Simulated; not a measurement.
Computed results, one entry a study.

**Zr2CO2 MXene, 4 layers (80 atoms): geometry optimisation**

The cell holds 80 atoms: 16 C, 32 Zr and 32 O. Cell: a = 6.752 Å, b = 6.752 Å, c = 40.780 Å, α = 90.0°, β = 90.0°, γ = 120.0°. It derives from Zr2CO2 (Zr2CO2 MXene). 4 layers of Zr2CO2 MXene (a = 3.31 A), 2 x 2 cells, biaxial strain +2 %, every second layer slid by 0.167 of a1 + 2 a2; facing atoms 2.84, 2.72, 2.82 A apart; 14 A of vacuum; then relaxed. Regions: layer 1, 20 atoms (4 C, 8 Zr and 8 O); layer 2, 20 atoms (4 C, 8 Zr and 8 O); layer 3, 20 atoms (4 C, 8 Zr and 8 O); layer 4, 20 atoms (4 C, 8 Zr and 8 O). Vacuum lies along c.

- method: Kohn-Sham DFT, PBE+D3(BJ), PAW (set soft_2), plane waves
- program: unnamed code
- settings of one run: cutoff 420 eV, 2×2×1 k-mesh, Gaussian occupations, smearing width 0.05 eV
- cost: 3 runs, 11 min in all on 8 threads of Arm Neoverse V2, shared host (the runs of this entry)
- notes: The program’s warnings: xc potential rough in thin density.
- energy change in the relaxation: -79.1 meV/atom
- r.m.s. displacement: 1.644 Å
- largest displacement: 2.235 Å
- free energy per atom: -1952.2111 eV/atom
- r.m.s. force component: 0.00195 eV/Å
- spacing of highest filled and lowest empty level: 0.7468 eV
- potential in mid-vacuum, over the Fermi level: 4.807 eV
- wall time of the 3 DFT runs: 11 min

Relaxation lowers the energy by 79.1 meV/atom and moves atoms by 1.6 Å r.m.s.; the r.m.s. force component goes from 0.41 to 0.0019 eV/Å, and the gap from 0.802 to 0.747 eV. By the final cutoffs 0 of 192 bonded pairs parted and 24 joined. From the first step to the last the energy fell by 6.328 eV, and the largest move was 2.24 Å (O10, with 13 other atoms within 2 % of it). Judged within 0.08 Å, the space group went from C2/m to P-3m1.

[Hosts, paths, dates, database ids (printed as entryN), source tags and the programs' standing remarks are cut or masked in the printed files.]
